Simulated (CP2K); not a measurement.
# Near-edge X-ray absorption of 1,3-dithiolane by TDDFT, part 2 of 2

Wanted: line positions and strengths at the C K edge of 1,3-dithiolane.

CP2K 2026.2; core excitations of 1,3-dithiolane by linear-response TDDFT with core-valence separation.

So far. Step 2 (Relaxing the start structure): The optimisation converged. Bond lengths (Å): C1–C2 1.523, C1–S5 1.820, C2–S3 1.820, S3–C4 1.831, C4–S5 1.831, C–H 1.097 to 1.100. Step 4 (GW2X correction, C K edge): Against PBEh(45%) in aug-cc-pVDZ, the leading lines move by +5.54 eV (C1, to 289.37) and +5.18 eV (C4, to 289.56).

### Step 5. Another functional, C K edge

Level of this step: core excitations by linear-response TDDFT with core-valence separation, all-electron GAPW, PBE (CP2K).

Changed: functional from PBEh(45%) to PBE.

Input file run.inp:

```
&GLOBAL
  PROJECT mol
  RUN_TYPE ENERGY
  PRINT_LEVEL LOW
  PREFERRED_DIAG_LIBRARY SCALAPACK
&END GLOBAL
&FORCE_EVAL
  &DFT
    BASIS_SET_FILE_NAME EMSL_BASIS_SETS
    POTENTIAL_FILE_NAME POTENTIAL
    AUTO_BASIS RI_XAS MEDIUM
    CHARGE 0
    &MGRID
      CUTOFF 300
      REL_CUTOFF 50
      NGRIDS 5
    &END MGRID
    &QS
      METHOD GAPW
    &END QS
    &POISSON
      PERIODIC NONE
      PSOLVER WAVELET
    &END POISSON
    &SCF
      SCF_GUESS ATOMIC
      EPS_SCF 1.0E-07
      MAX_SCF 60
    &END SCF
    &XC
      &XC_FUNCTIONAL
        &PBE
        &END PBE
      &END XC_FUNCTIONAL
    &END XC
    &XAS_TDP
      &DONOR_STATES
        DEFINE_EXCITED BY_INDEX
        ATOM_LIST 1 4
        STATE_TYPES 1s 1s
        N_SEARCH 13
        LOCALIZE
      &END DONOR_STATES
      TAMM_DANCOFF T
      N_EXCITED 30
      GRID C 150 200
      &KERNEL
        RI_REGION 3
        &XC_FUNCTIONAL
          &PBE
          &END PBE
        &END XC_FUNCTIONAL
      &END KERNEL
    &END XAS_TDP
    &LOCALIZE
    &END LOCALIZE
  &END DFT
  &SUBSYS
    &CELL
      ABC 13 13 13
      PERIODIC NONE
    &END CELL
    &TOPOLOGY
      &CENTER_COORDINATES
      &END CENTER_COORDINATES
    &END TOPOLOGY
    &COORD
      C    -0.666462    0.998379   -0.194725
      C    -1.135249   -0.414841    0.125245
      S     0.210155   -1.236168    1.034749
      C     1.581400   -0.511579    0.061221
      S     0.964868    0.855580   -0.989306
      H    -0.605559    1.610306    0.714676
      H    -1.325923    1.496550   -0.920098
      H    -2.010831   -0.417503    0.790596
      H    -1.380312   -0.967010   -0.791595
      H     2.336376   -0.153924    0.772224
      H     2.031537   -1.259789   -0.602986
    &END COORD
    &KIND C
      BASIS_SET aug-cc-pVDZ
      POTENTIAL ALL
    &END KIND
    &KIND S
      BASIS_SET aug-cc-pVDZ
      POTENTIAL ALL
    &END KIND
    &KIND H
      BASIS_SET aug-cc-pVDZ
      POTENTIAL ALL
    &END KIND
  &END SUBSYS
&END FORCE_EVAL
```

The run is started by

```sh
> OMP_NUM_THREADS=2 cp2k.psmp -i run.inp -o run.out
```

Numbers of over 12 decimals in the logs are rounded to 6 here.

The log of the run:

```text
 [... SCF ...]
 Total energy:                                              -913.826853
 [...]
  # Start of calculations for donor state of type 1s for atom   1 of kind C
    The following localized MO(s) have been associated with the donor state(s)
    based on the overlap with the components of a minimal STO basis:
                                             Spin   MO index     overlap(sum)
                                                1          4          0.98771
[...]
Mulliken population analysis retricted to the associated MO(s) yields:
                                                  Spin  MO index     charge
                                                     1         3      0.989
    Calculations done:
    First singlet XAS excitation energy (eV):                269.840060
  !===========================================================================!
  !     End of TDDFPT driven X-rays absorption spectroscopy calculations      !
  !===========================================================================!
 ENERGY| Total FORCE_EVAL ( QS ) energy [hartree]           -913.826853
```

Elapsed: 53 s, on 2 threads of Arm Neoverse V1, shared host; peak memory 1.2 GiB.

Against PBEh(45%) in aug-cc-pVDZ, the leading line moves by -14.41 eV, to 269.42 eV; the strength of C1's goes from 0.0394 to 0.0044, so the two may not be the same state. For C4 the rule picks another line of the list in the two runs, so no shift is given. The next line of C1 over the strength cut lies 1.20 eV higher, against 1.07.

### Step 6. Another basis, C K edge

Changed: basis from aug-cc-pVDZ to aug-pc-1.

Input file run.inp:

```
&GLOBAL
  PROJECT mol
  RUN_TYPE ENERGY
  PRINT_LEVEL LOW
  PREFERRED_DIAG_LIBRARY SCALAPACK
&END GLOBAL
&FORCE_EVAL
  &DFT
    BASIS_SET_FILE_NAME EMSL_BASIS_SETS
    POTENTIAL_FILE_NAME POTENTIAL
    AUTO_BASIS RI_XAS MEDIUM
    CHARGE 0
    &MGRID
      CUTOFF 300
      REL_CUTOFF 50
      NGRIDS 5
    &END MGRID
    &QS
      METHOD GAPW
    &END QS
    &POISSON
      PERIODIC NONE
      PSOLVER WAVELET
    &END POISSON
    &SCF
      SCF_GUESS ATOMIC
      EPS_SCF 1.0E-07
      MAX_SCF 60
    &END SCF
    &XC
      &XC_FUNCTIONAL
        &HYB_GGA_XC_PBEH
          _BETA 0.45
        &END HYB_GGA_XC_PBEH
      &END XC_FUNCTIONAL
      &HF
        FRACTION 0.45
        &MEMORY
          MAX_MEMORY 3600
        &END MEMORY
      &END HF
    &END XC
    &XAS_TDP
      &DONOR_STATES
        DEFINE_EXCITED BY_INDEX
        ATOM_LIST 1 4
        STATE_TYPES 1s 1s
        N_SEARCH 13
        LOCALIZE
      &END DONOR_STATES
      TAMM_DANCOFF T
      N_EXCITED 30
      GRID C 150 200
      &KERNEL
        RI_REGION 3
        &XC_FUNCTIONAL
          &HYB_GGA_XC_PBEH
            _BETA 0.45
          &END HYB_GGA_XC_PBEH
        &END XC_FUNCTIONAL
        &EXACT_EXCHANGE
          FRACTION 0.45
        &END EXACT_EXCHANGE
      &END KERNEL
    &END XAS_TDP
    &LOCALIZE
    &END LOCALIZE
  &END DFT
  &SUBSYS
    &CELL
      ABC 13 13 13
      PERIODIC NONE
    &END CELL
    &TOPOLOGY
      &CENTER_COORDINATES
      &END CENTER_COORDINATES
    &END TOPOLOGY
    &COORD
      C    -0.666462    0.998379   -0.194725
      C    -1.135249   -0.414841    0.125245
      S     0.210155   -1.236168    1.034749
      C     1.581400   -0.511579    0.061221
      S     0.964868    0.855580   -0.989306
      H    -0.605559    1.610306    0.714676
      H    -1.325923    1.496550   -0.920098
      H    -2.010831   -0.417503    0.790596
      H    -1.380312   -0.967010   -0.791595
      H     2.336376   -0.153924    0.772224
      H     2.031537   -1.259789   -0.602986
    &END COORD
    &KIND C
      BASIS_SET aug-pc-1
      POTENTIAL ALL
    &END KIND
    &KIND S
      BASIS_SET aug-pc-1
      POTENTIAL ALL
    &END KIND
    &KIND H
      BASIS_SET aug-pc-1
      POTENTIAL ALL
    &END KIND
  &END SUBSYS
&END FORCE_EVAL
```

The log of the run:

```text
 [... SCF ...]
 Total energy:                                              -913.939676
 [...]
  # Start of calculations for donor state of type 1s for atom   1 of kind C
    The following localized MO(s) have been associated with the donor state(s)
    based on the overlap with the components of a minimal STO basis:
                                             Spin   MO index     overlap(sum)
                                                1          4          0.99547
[...]
Mulliken population analysis retricted to the associated MO(s) yields:
                                                  Spin  MO index     charge
                                                     1         3      0.996
    Calculations done:
    First singlet XAS excitation energy (eV):                283.961413
  !===========================================================================!
  !     End of TDDFPT driven X-rays absorption spectroscopy calculations      !
  !===========================================================================!
 ENERGY| Total FORCE_EVAL ( QS ) energy [hartree]           -913.939676
```

Elapsed: 78 s, on 2 threads; peak memory 1.9 GiB.

Against PBEh(45%) in aug-cc-pVDZ, the leading lines move by -0.32 eV (C1, to 283.51) and -0.32 eV (C4, to 284.06).

```csv
atom,energy (eV),states,"strength, one atom"
"C1 (bonded to C, S and 2 H), 2 alike",283.51,1,0.0408
,284.62,1,0.0160
,285.16,1,0.0221
,285.44,1,0.0057
C4 (bonded to 2 S and 2 H),283.96,1,0.0211
,284.06,1,0.0629
,285.15,1,0.0087
,285.65,1,0.0221
```

### Step 7. Full TDDFT, C K edge

Changed: the Tamm–Dancoff approximation dropped. The orbitals of the earlier run with this functional and basis are copied in, so most of the SCF is skipped.

Input file run.inp:

```
&GLOBAL
  PROJECT mol
  RUN_TYPE ENERGY
  PRINT_LEVEL LOW
  PREFERRED_DIAG_LIBRARY SCALAPACK
&END GLOBAL
&FORCE_EVAL
  &DFT
    BASIS_SET_FILE_NAME EMSL_BASIS_SETS
    POTENTIAL_FILE_NAME POTENTIAL
    AUTO_BASIS RI_XAS MEDIUM
    CHARGE 0
    &MGRID
      CUTOFF 300
      REL_CUTOFF 50
      NGRIDS 5
    &END MGRID
    &QS
      METHOD GAPW
    &END QS
    &POISSON
      PERIODIC NONE
      PSOLVER WAVELET
    &END POISSON
    &SCF
      SCF_GUESS RESTART
      EPS_SCF 1.0E-07
      MAX_SCF 60
    &END SCF
    &XC
      &XC_FUNCTIONAL
        &HYB_GGA_XC_PBEH
          _BETA 0.45
        &END HYB_GGA_XC_PBEH
      &END XC_FUNCTIONAL
      &HF
        FRACTION 0.45
        &MEMORY
          MAX_MEMORY 3600
        &END MEMORY
      &END HF
    &END XC
    &XAS_TDP
      &DONOR_STATES
        DEFINE_EXCITED BY_INDEX
        ATOM_LIST 1 4
        STATE_TYPES 1s 1s
        N_SEARCH 13
        LOCALIZE
      &END DONOR_STATES
      TAMM_DANCOFF F
      N_EXCITED 30
      GRID C 150 200
      &KERNEL
        RI_REGION 3
        &XC_FUNCTIONAL
          &HYB_GGA_XC_PBEH
            _BETA 0.45
          &END HYB_GGA_XC_PBEH
        &END XC_FUNCTIONAL
        &EXACT_EXCHANGE
          FRACTION 0.45
        &END EXACT_EXCHANGE
      &END KERNEL
    &END XAS_TDP
    &LOCALIZE
    &END LOCALIZE
  &END DFT
  &SUBSYS
    &CELL
      ABC 13 13 13
      PERIODIC NONE
    &END CELL
    &TOPOLOGY
      &CENTER_COORDINATES
      &END CENTER_COORDINATES
    &END TOPOLOGY
    &COORD
      C    -0.666462    0.998379   -0.194725
      C    -1.135249   -0.414841    0.125245
      S     0.210155   -1.236168    1.034749
      C     1.581400   -0.511579    0.061221
      S     0.964868    0.855580   -0.989306
      H    -0.605559    1.610306    0.714676
      H    -1.325923    1.496550   -0.920098
      H    -2.010831   -0.417503    0.790596
      H    -1.380312   -0.967010   -0.791595
      H     2.336376   -0.153924    0.772224
      H     2.031537   -1.259789   -0.602986
    &END COORD
    &KIND C
      BASIS_SET aug-cc-pVDZ
      POTENTIAL ALL
    &END KIND
    &KIND S
      BASIS_SET aug-cc-pVDZ
      POTENTIAL ALL
    &END KIND
    &KIND H
      BASIS_SET aug-cc-pVDZ
      POTENTIAL ALL
    &END KIND
  &END SUBSYS
&END FORCE_EVAL
```

The log of the run:

```text
 [... SCF ...]
 Total energy:                                              -913.987674
 [...]
  # Start of calculations for donor state of type 1s for atom   1 of kind C
    The following localized MO(s) have been associated with the donor state(s)
    based on the overlap with the components of a minimal STO basis:
                                             Spin   MO index     overlap(sum)
                                                1          4          0.99131
[...]
Mulliken population analysis retricted to the associated MO(s) yields:
                                                  Spin  MO index     charge
                                                     1         3      0.993
    Calculations done:
    First singlet XAS excitation energy (eV):                284.288460
  !===========================================================================!
  !     End of TDDFPT driven X-rays absorption spectroscopy calculations      !
  !===========================================================================!
 ENERGY| Total FORCE_EVAL ( QS ) energy [hartree]           -913.987674
```

Wall time 36 s (2 threads); peak memory 1.8 GiB; 57 s of CPU time.

Against PBEh(45%) in aug-cc-pVDZ, the leading lines move by -0.01 eV (C1, to 283.82) and 0.00 eV (C4, to 284.38).

### Step 8. A changed run, C K edge

In this try the input is made faulty on purpose, to show what that does.

Input file run.inp:

```
&GLOBAL
  PROJECT mol
  RUN_TYPE ENERGY
  PRINT_LEVEL LOW
  PREFERRED_DIAG_LIBRARY SCALAPACK
&END GLOBAL
&FORCE_EVAL
  &DFT
    BASIS_SET_FILE_NAME EMSL_BASIS_SETS
    POTENTIAL_FILE_NAME POTENTIAL
    AUTO_BASIS RI_XAS MEDIUM
    CHARGE 0
    &MGRID
      CUTOFF 60
      REL_CUTOFF 50
      NGRIDS 5
    &END MGRID
    &QS
      METHOD GAPW
    &END QS
    &POISSON
      PERIODIC NONE
      PSOLVER WAVELET
    &END POISSON
    &SCF
      SCF_GUESS ATOMIC
      EPS_SCF 1.0E-07
      MAX_SCF 60
    &END SCF
    &XC
      &XC_FUNCTIONAL
        &HYB_GGA_XC_PBEH
          _BETA 0.45
        &END HYB_GGA_XC_PBEH
      &END XC_FUNCTIONAL
      &HF
        FRACTION 0.45
        &MEMORY
          MAX_MEMORY 3600
        &END MEMORY
      &END HF
    &END XC
    &XAS_TDP
      &DONOR_STATES
        DEFINE_EXCITED BY_INDEX
        ATOM_LIST 1 4
        STATE_TYPES 1s 1s
        N_SEARCH 13
        LOCALIZE
      &END DONOR_STATES
      TAMM_DANCOFF T
      N_EXCITED 30
      GRID C 150 200
      &KERNEL
        RI_REGION 3
        &XC_FUNCTIONAL
          &HYB_GGA_XC_PBEH
            _BETA 0.45
          &END HYB_GGA_XC_PBEH
        &END XC_FUNCTIONAL
        &EXACT_EXCHANGE
          FRACTION 0.45
        &END EXACT_EXCHANGE
      &END KERNEL
    &END XAS_TDP
    &LOCALIZE
    &END LOCALIZE
  &END DFT
  &SUBSYS
    &CELL
      ABC 13 13 13
      PERIODIC NONE
    &END CELL
    &TOPOLOGY
      &CENTER_COORDINATES
      &END CENTER_COORDINATES
    &END TOPOLOGY
    &COORD
      C    -0.666462    0.998379   -0.194725
      C    -1.135249   -0.414841    0.125245
      S     0.210155   -1.236168    1.034749
      C     1.581400   -0.511579    0.061221
      S     0.964868    0.855580   -0.989306
      H    -0.605559    1.610306    0.714676
      H    -1.325923    1.496550   -0.920098
      H    -2.010831   -0.417503    0.790596
      H    -1.380312   -0.967010   -0.791595
      H     2.336376   -0.153924    0.772224
      H     2.031537   -1.259789   -0.602986
    &END COORD
    &KIND C
      BASIS_SET aug-cc-pVDZ
      POTENTIAL ALL
    &END KIND
    &KIND S
      BASIS_SET aug-cc-pVDZ
      POTENTIAL ALL
    &END KIND
    &KIND H
      BASIS_SET aug-cc-pVDZ
      POTENTIAL ALL
    &END KIND
  &END SUBSYS
&END FORCE_EVAL
```

The log of the run:

```text
 [... SCF ...]
 Total energy:                                              -906.098927
 [...]
  # Start of calculations for donor state of type 1s for atom   1 of kind C
    The following localized MO(s) have been associated with the donor state(s)
    based on the overlap with the components of a minimal STO basis:
                                             Spin   MO index     overlap(sum)
                                                1          3          0.99855
[...]
Mulliken population analysis retricted to the associated MO(s) yields:
                                                  Spin  MO index     charge
                                                     1         4      0.994
    Calculations done:
    First singlet XAS excitation energy (eV):                287.053143
  !===========================================================================!
  !     End of TDDFPT driven X-rays absorption spectroscopy calculations      !
  !===========================================================================!
 ENERGY| Total FORCE_EVAL ( QS ) energy [hartree]           -906.098927
```

The job ended after 45 s (2 threads; peak memory 1.2 GiB).

The input has a fault: the plane-wave cutoff is far too low. Against PBEh(45%) in aug-cc-pVDZ, the leading line moves by +12.45 eV, to 296.28 eV; the strength of C1's goes from 0.0394 to 0.0376. For C4 the rule picks another line of the list in the two runs, so no shift is given. The next line of C1 over the strength cut lies 1.16 eV higher, against 1.07.

```csv
atom,energy (eV),states,"strength, one atom"
"C1 (bonded to C, S and 2 H), 2 alike",296.28,1,0.0376
,297.44,1,0.0173
,297.97,1,0.0239
,298.19,1,0.0060
C4 (bonded to 2 S and 2 H),287.05,1,0.0646
,287.19,1,0.0211
,288.68,1,0.0080
,289.12,1,0.0252
```

### Step 9. The C K edge level by level

```csv
level,exact exchange (%),C1 (eV),C4 (eV)
PBE,0,269.42,271.92*
PBEh(45%),45,283.83,284.38*
PBEh(45%) + GW2X,45,289.37,289.56*
```

Leading lines; a star marks one with a weaker line over the strength cut below it.

### Step 10. Results

* C 1s ionisation energy, PBEh(45%) + GW2X: C1 292.63 and C4 292.69 eV
* C K edge, leading lines, PBEh(45%) + GW2X: C1 289.37 eV and C4 289.56 eV

In words: At the C K edge the leading line of C1 moves from 269.4 eV (PBE) to 283.8 eV (PBEh(45%)); with GW2X it lies at 289.4 eV (PBEh(45%)). At PBEh(45%) + GW2X the leading lines run from C1 (bonded to C, S and 2 H) to C4 (bonded to 2 S and 2 H) over 0.19 eV. Lines are vertical, at one geometry, with no vibrational structure. GW2X ionisation energies and lines can be off by 1 to 2 eV either way, and a good line position may hide errors that cancel. These values hold no scalar relativity, about 0.1 eV for C 1s. Rydberg lines, and the discretised continuum above threshold, depend on the basis and the box.

[Banner, clock and machine lines of the logs are left out without a mark of their own.]

[Logs are printed without paths, hosts, clocks, repeated set-up lines and the standing remarks that a program may print on its own settings, such as how far it seeks lower states.]

[Hosts, paths, dates, database ids (printed as entryN), source tags and the programs' standing remarks are cut or masked in the printed files.]
